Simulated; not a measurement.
# How settings change the result for glassy 77SiO2-6SrO-3MgO-10CaO-3Fe2O3 (mol %) (89 atoms), part 4 of 4

One fixed geometry of glassy 77SiO2-6SrO-3MgO-10CaO-3Fe2O3 (mol %) (89 atoms) is solved on a ladder of settings. A setting counts as converged where the r.m.s. difference of forces stays under 1 % of the r.m.s. force.

Kohn-Sham DFT, PBE, PAW (set soft_2), plane waves.

The cell: 24 Si, 2 Sr, 1 Mg, 3 Ca, 2 Fe and 57 O. The quench rate of 100 K/ps is orders of magnitude faster than experiment. The network of bonds at the start is that of the classical potential that made the cell. Without a Hubbard term or exact exchange, open shells on Fe are likely too delocalised. Only the Γ point is sampled in the main run, in a cell whose shortest periodic width is 11 Å.

So far. Step 8 (Support functions medium): Forces differ from the reference by 0.72 meV/Å r.m.s., 0.077 % of their size, well within a tolerance of 1 %; the energy by -4.7 meV/atom. It took 3.1 min and 26 cycles; the reference's time can't be set against it, since the two runs asked for unlike analyses. Step 9 (Changed: hamiltonian.xc = "pbesol"): Forces differ from the reference by 58 meV/Å r.m.s., 6.2 % of their size; the pressure by -3.2 GPa and the gap by -0.017 eV.

### Step 11. What the reference run shows

With the settings judged, the reference run is read for its physics.

Length of the force by element:

```tsv
element	coordination	atoms	mean length of the force (eV/Å)	spread	least	most
Ca	all	3	1.06	0.398	0.639	1.60
Fe	all	2	0.98	0.127	0.853	1.11
Mg	all	1	0.856	0	0.856	0.856
O	all	57	1.52	0.629	0.351	3.17
Si	all	24	1.54	0.712	0.215	2.79
Sr	all	2	0.744	0.155	0.589	0.899
```

Löwdin charges by element (they lack the spilled electrons, 0.075 e an atom on average):

```tsv
element	coordination	atoms	mean charge (e)	spread	least	most
Ca	all	3	1.76	8.0e-4	1.76	1.77
Fe	all	2	1.54	0.0037	1.53	1.54
Mg	all	1	1.64	0	1.64	1.64
O	all	57	-0.851	0.0749	-1.04	-0.777
Si	all	24	1.73	0.0355	1.66	1.80
Sr	all	2	1.82	0.0097	1.81	1.83
```

Magnetic moments by element:

```tsv
element	coordination	atoms	mean moment (μB)	spread	least	most
Ca	all	3	-4.0e-4	3.0e-4	-8.0e-4	-1.0e-4
Fe	all	2	-0.0074	3.61	-3.62	3.60
Mg	all	1	-1.0e-4	0	-1.0e-4	-1.0e-4
O	all	57	-2.0e-4	0.0501	-0.182	0.175
Si	all	24	0	0.0015	-0.0045	0.0054
Sr	all	2	1.0e-4	0.001	-9.0e-4	0.001
```

States in the cell by windows of 1 eV, zero at the Fermi level; the larger projections on atomic orbitals stand beside the total:

```tsv
from (eV)	to (eV)	total up	total down	O p	Si p	Fe d
-10	-9	6.1	6.1	8.5	1.1	0.0
-9	-8	8.2	8.2	12.0	2.3	0.0
-8	-7	16.1	15.1	23.7	5.6	0.4
-7	-6	7.7	9.3	12.7	2.1	1.1
-6	-5	22.9	21.2	35.4	3.5	2.0
-5	-4	29.5	29.6	50.2	2.7	2.7
-4	-3	27.1	28.6	49.8	1.7	2.0
-3	-2	27.8	26.6	49.9	1.0	1.6
-2	-1	18.7	17.8	33.2	0.8	1.4
-1	0	5.0	6.7	10.5	0.2	0.7
0	1	0.3	3.3	0.6	0.0	2.9
1	2	2.7	1.7	0.7	0.0	3.4
2	3	3.0	1.0	0.5	0.1	1.4
3	4	2.6	2.5	0.2	0.3	0.0
4	5	11.3	11.1	0.8	2.1	0.0
```

Between -26 and -10 eV lie 158 more states.

The stored curve holds about 496 of the 530 electrons; the rest, give or take the few that broadening carries across the Fermi level, lie in deeper levels below its range.

Not all projections were asked for or kept, so they needn't add up to the total.

The levels nearest the highest filled one (over half full), pooled over k-points and spins:

```tsv
level less the highest filled one (eV)	occupation
-0.406	1
-0.378	1
-0.336	1
-0.243	1
-0.148	1
0	1
0.527	0
0.744	0
1.10	0
1.34	0
1.34	0
1.42	0
```

Spin density in the ac plane at fractional y = 0.614, with atoms of Si and Mg and Ca and O within 0.2 Å of it.

Ten even steps from '0' (-1.23 × 1e-2 e/Å³) to '9' (0.10 × 1e-2 e/Å³), each cell a mean:
```
999999999999999999999999999999
999999999999999999999999999999
999999999999999999999999999999
999999999999999999999999999999
999999999988899999999999999999
999999999840589999999999999999
999999998600589999999999999999
999999998757899999999999999999
999999999888999999999999999999
999999999999999999999999999999
999999999999999999999999999999
999999999999999999999999999999
999999999999999999999999999999
999999999999999999999999999999
999999999999999999999999999999
999999999999999999999999999999
999999999999999999999999999999
999999899999999999999999999999
999999999999999999999999999999
999999999999999998889999999999
999999999999999988889999999999
999999999999999986679989999999
999999999999999986689878999999
999999999999999998889889999999
```
Columns run along a (10.5 Å), rows up along c (10.5 Å). Atoms in or near the plane, at fractional coordinates: Si at (0.35, 0.35), Mg at (0.07, 0.85), Ca at (0.30, 0.05), O at (0.58, 0.62), O at (0.21, 0.27), O at (0.07, 0.66), O at (0.36, 0.73).

Valence density in the ac plane at fractional y = 0.614, with atoms of Si and Mg and Ca and O within 0.2 Å of it. It is the smooth field of the valence electrons, not physical close to the nuclei.

Ten steps, logarithmic in the rise over the least value, from '_' (0 e/Å³) to '@' (21 e/Å³), each cell a mean:
```
..____________..::--::________............::::::........::..
........______________________..::::::..______________......
::**##**....________________..::----::..____________________
--%%@@%%--__________..______..::----::..____________________
..++##++..______..::----::....::::::..______________________
..::::....______::==****==::..........______......__________
::==++==::______::++####++--::..::::::......::--::..______..
==**##**--..____..--++++==::::::==++==--::::------::..____..
==**##++--..______..::::......--**##**++--::::::::..______..
::--==--..__________________..--++****==::........__________
__......______________________..::----::..........__________
__________________________________..________......__________
......__________........______________________..____________
........________..........__________________________________
..::....____................______________________________..
::::......::----::..__..::....____________________________..
......::--++**++==::....::::....__________________________..
::....::--**##**==::......::....______________________....::
--::....::==++++--..____......________________________::----
--::..__....::::....________________________________..::====
::..________....----::..______....________......____..::----
..__________..==++**++::..................::----::......::::
..__________::++**##**--........::::..::--==++==--::....::::
..__________..==****++::____..........::--==++==--::..::::::
```
Columns run along a (10.5 Å), rows up along c (10.5 Å). Atoms in or near the plane, at fractional coordinates: Si at (0.35, 0.35), Mg at (0.07, 0.85), Ca at (0.30, 0.05), O at (0.58, 0.62), O at (0.21, 0.27), O at (0.07, 0.66), O at (0.36, 0.73).

Mean Löwdin charges: Ca +1.76, Fe +1.54, Mg +1.64, O -0.85, Si +1.73, Sr +1.82 e (they miss 1.3 % of the electrons, so they add up to more than the cell's charge). The cell holds a total moment of 0 μB, from site moments of up to 3.6 μB that point both ways; no search proves this magnetic order the lowest. The largest share in the top eV of filled states is O p (93 % of the projected weight), and in the lowest eV of empty states Fe d (81 % of the projected weight).

### Step 12. Local order

Bonds and neighbours are counted at the geometry of the runs.

Density 2.88 g/cm³, 13.09 Å³ an atom.

g(r), total and by pair (bins of 0.2 Å):

```tsv
r (Å)	total	O-O	O-Si	O-Ca	O-Fe	O-Sr	O-Mg
1.50	1.33	0.00	3.85	0.00	0.00	0.00	0.00
1.70	2.97	0.00	8.61	0.00	0.00	0.00	0.00
1.90	0.28	0.00	0.00	0.00	6.66	0.00	6.35
2.10	0.06	0.00	0.00	0.00	0.99	0.00	1.89
2.30	0.20	0.05	0.06	1.47	2.43	0.00	1.44
2.50	1.34	2.66	0.05	3.53	0.67	1.84	0.00
2.70	1.50	3.36	0.05	1.14	0.00	2.23	0.00
2.90	0.86	1.31	0.28	1.25	0.00	0.48	0.00
3.10	1.03	0.78	0.59	1.44	0.85	0.85	0.00
3.30	0.76	0.71	0.53	0.74	0.39	0.39	1.52
3.50	0.81	0.68	1.02	0.44	0.65	1.35	1.33
3.70	1.08	0.61	1.56	0.39	1.19	1.48	1.75
3.90	1.07	0.58	1.79	0.89	0.80	0.81	0.56
4.10	1.20	0.69	1.82	0.80	2.19	1.22	1.97
4.30	1.22	0.82	1.54	1.47	1.98	1.98	1.32
4.50	0.96	1.08	0.85	1.06	1.00	0.58	1.19
4.70	0.97	1.30	0.52	1.46	0.91	0.92	0.73
4.90	0.94	1.12	0.59	1.68	0.85	1.35	1.36
5.10	1.12	1.56	0.74	0.74	0.30	1.41	0.62
```

The surroundings of Si3, picked at random, nearest first, numbered as they follow in the input and with coordinates relative to it.

```tsv
atom	x	y	z	distance (Å)	Löwdin charge (e)	moment (μB)	Fx	Fy	Fz (eV/Å)
Si3	0.00	0.00	0.00	0.00	1.69	0.00	-0.63	-0.08	-1.35
O43	-0.03	-1.54	0.14	1.54	-1.01	0.00	-0.06	-2.47	0.48
O64	1.22	0.52	0.90	1.60	-0.82	0.00	0.35	-0.16	1.89
O35	-1.46	0.72	0.23	1.64	-0.82	0.00	0.40	1.13	-0.58
O41	0.49	0.56	-1.51	1.69	-0.86	0.00	-0.18	1.37	-0.27
Si23	2.56	1.42	0.75	3.02	1.72	0.00	-0.44	1.77	-0.64
Si4	1.16	0.02	-2.95	3.17	1.77	0.00	-0.83	-0.61	1.94
Si11	-3.10	0.56	0.56	3.20	1.74	0.00	1.01	-0.12	2.54
O33	-2.76	-1.70	0.25	3.25	-0.94	0.00	0.55	0.63	-0.71
Mg27	-1.40	-2.89	-0.60	3.26	1.64	0.00	-0.11	0.60	-0.60
Sr26	-0.37	3.08	-1.08	3.29	1.83	0.00	0.29	0.07	0.85
```

### Step 13. Summary of results

- free energy per atom: -799.0313 eV/atom
- pressure: 5.323 GPa
- r.m.s. force component: 0.9298 eV/Å
- gap (highest filled to lowest empty level): 0.5266 eV
- wall time of the 8 DFT runs: 9.7 min

In words: Tightening the reference moves its forces by 0.067 % with a cutoff of 600 eV and 0.50 % with the k-mesh 2×2×2, within the tolerance. Of the other numerical variants, support functions medium (0.077 %) stays within 1 % of the reference. Among the changes of functional, dispersion, potentials or spin set against this reference that can be judged, functional RPBE moves the forces most, by 63 meV/Å r.m.s. (6.8 %). Left aside here: hamiltonian.xc = "pbesol" (58 meV/Å). At 89 atoms the run with support functions medium takes roughly 7.0 times the time of plane waves (whose run also made extra analyses, so the like-for-like ratio is larger), in 26 SCF cycles against 22. In energy the support functions at preset levels lie below plane waves at 420 eV. Their grid holds more waves than that cutoff, so part of the difference is likely the reference's own basis error.

Between filled and empty levels lie 0.527 eV (at Γ alone); a semilocal functional tends to put such gaps too low. In a disordered cell it changes from sample to sample, and tail or defect levels can set it. The cell holds a total moment of 0 μB, from site moments of up to 3.6 μB that point both ways; no search proves this magnetic order the lowest.

What to keep in mind: In the spin-polarised runs the search for a state of lower energy was switched off. The geometry was minimised with a classical potential after classical dynamics and isn't relaxed at this level: its force components are 0.93 eV/Å r.m.s. The run was spin polarised, started with 1 moments up and 1 down in a pattern of our own, ending at 0.0 μB in the cell; that starting order needn't be the real material's, and it bears on forces, charges and levels. With open d shells in the cell, the gap can be one between d levels of these ions, not the gap of the host. The pressure of 5.3 GPa belongs to a cell and atoms that aren't relaxed at this level.

Wall times in the study that this comes from, which may hold more runs than are used here (SCF and DOS, Sr2Ca3MgFe2Si24O57, 89 atoms), all on 8 threads of Intel Xeon Platinum 8488C (Sapphire Rapids), shared host:

| level | k-mesh | cutoff | wall time |
| --- | --- | --- | --- |
| PBE, spin-polarised | 1×1×1 | 420 eV | 27 s |
| PBE, spin-polarised | 1×1×1 | 930 eV | 77 s |
| RPBE, spin-polarised | 1×1×1 | 420 eV | 25 s |
| PBE, spin-polarised | 2×2×2 | 420 eV | 2.8 min |
| – | 1×1×1 | 420 eV | 38 s |
| PBE, spin-polarised | 1×1×1 | 600 eV | 42 s |
| PBE, medium-accuracy support functions, spin-polarised | 1×1×1 | 464 eV | 3.1 min |
| PBEsol, spin-polarised | 1×1×1 | 420 eV | 19 s |

[Logs are printed without paths, hosts, clocks, repeated set-up lines and the standing remarks that a program may print on its own settings, such as how far it seeks lower states.]

[Hosts, paths, dates, database ids (printed as entryN), source tags and the programs' standing remarks are cut or masked in the printed files.]
